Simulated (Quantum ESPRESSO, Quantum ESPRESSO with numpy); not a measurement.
## MgHgSe2 (invented, CuAu-ordered zincblende type): Seebeck coefficient, 300 K against p-type doping, fitted and tested on a withheld row

System: MgHgSe2 (invented, CuAu-ordered zincblende type), 1 Mg, 1 Hg and 2 Se in the cell, space group P-4m2. Cell as run: a = 4.361, b = 4.361, c = 6.046 Å, angles 90.0, 90.0, 90.0°, 4 atoms. From the study “Band extrema and thermoelectric coefficients of MgHgSe2 (invented, CuAu-ordered zincblende type)”.

Method: DFT PBE, scalar-relativistic, plane waves, GBRV ultrasoft pseudopotentials (Quantum ESPRESSO 7.5). Settings shared by all rows: cutoff 45 Ry. Semilocal functionals usually give gaps that are too small, and light masses that are too light along with them. Spin–orbit coupling is left out, which can shift and split bands of the heavier elements. The structure was built on a prototype and is not known to exist; its stability against other structures was not tested.

Mean of the diagonal.

Computed values, one withheld:

```tsv
p-type doping (cm⁻³)	Seebeck coefficient, 300 K (μV/K)
1.000e17	767.5
1.000e18	?
3.000e18	475.1
1.000e19	372.8
3.000e19	282.2
1.000e20	192.4
3.000e20	129.2
1.000e21	76.9
```

Q: What Seebeck coefficient, 300 K should the row at p-type doping = 1.000e18 cm⁻³ hold? Fit a suitable law to the other rows.

**Law.** For a non-degenerate semiconductor the Seebeck coefficient moves by (k/e) ln 10 = 198 μV/K for each decade of carriers, a straight line in log10 n. Only rows with |S| over 200 μV/K (a picked bound, near the onset of degeneracy) and past any maximum of |S| are used. In symbols, S = c0 + c1 log10 n, with Seebeck coefficient, 300 K in μV/K.

**Fit.** Least squares on 4 rows: the means are 18.4885 for log10 n and 474.4 for the value; the sums about the means are Sxx = 3.45453 and Sxy = -678.246. So c1 = Sxy/Sxx = -196.335 and c0 = 474.4 − c1 × 18.4885 = 4104.34.

```tsv
p-type doping (cm⁻³)	log10 n	computed	fit	computed − fit
1.000e17	17	767.5	766.64	0.86
3.000e18	18.477	475.1	476.66	-1.56
1.000e19	19	372.8	373.97	-1.17
3.000e19	19.477	282.2	280.32	1.88
```

The slope is -196 μV/K a decade, 99 % of the non-degenerate 198.

**Prediction.** At p-type doping = 1.000e18 cm⁻³, log10 n = 18, so the law predicts 570.31 μV/K. The computed value is 569.3 μV/K, 1.01 below the prediction (0.2 % of it). The row lies between fitted rows, so this is an interpolation. The miss is smaller than the rms residual of the fit, 1.42.

Wall times in the study that this comes from, which may hold more runs than are used here (Quantum ESPRESSO's pw.x, PBE, MgHgSe2, 4 atoms, cutoff 45 Ry), all on 4 MPI ranks of Intel Xeon Platinum 8488C (Sapphire Rapids), shared host:

| run | k-mesh | dense mesh | runs | wall time |
| --- | --- | --- | --- | --- |
| SCF | 4×4×4 | – | 1 | 12 s |
| cell relaxation | 6×6×4 | – | 1 | 3.4 min |
| SCF | 6×6×4 | – | 1 | 22 s |
| states at fixed density | 14×14×10 | 14×14×10 | 1 | 75 s |
| bands at fixed density | – | – | 2 | 29 to 91 s each |

Each time is that of one step. Some steps read the files of earlier runs, which need not all be listed here.

[Launcher and loader lines and one remark on files are left out of these logs.]

[Logs are printed without paths, hosts, clocks, repeated set-up lines and the standing remarks that a program may print on its own settings, such as how far it seeks lower states.]

[Hosts, paths, dates, database ids (printed as entryN), source tags and the programs' standing remarks are cut or masked in the printed files.]
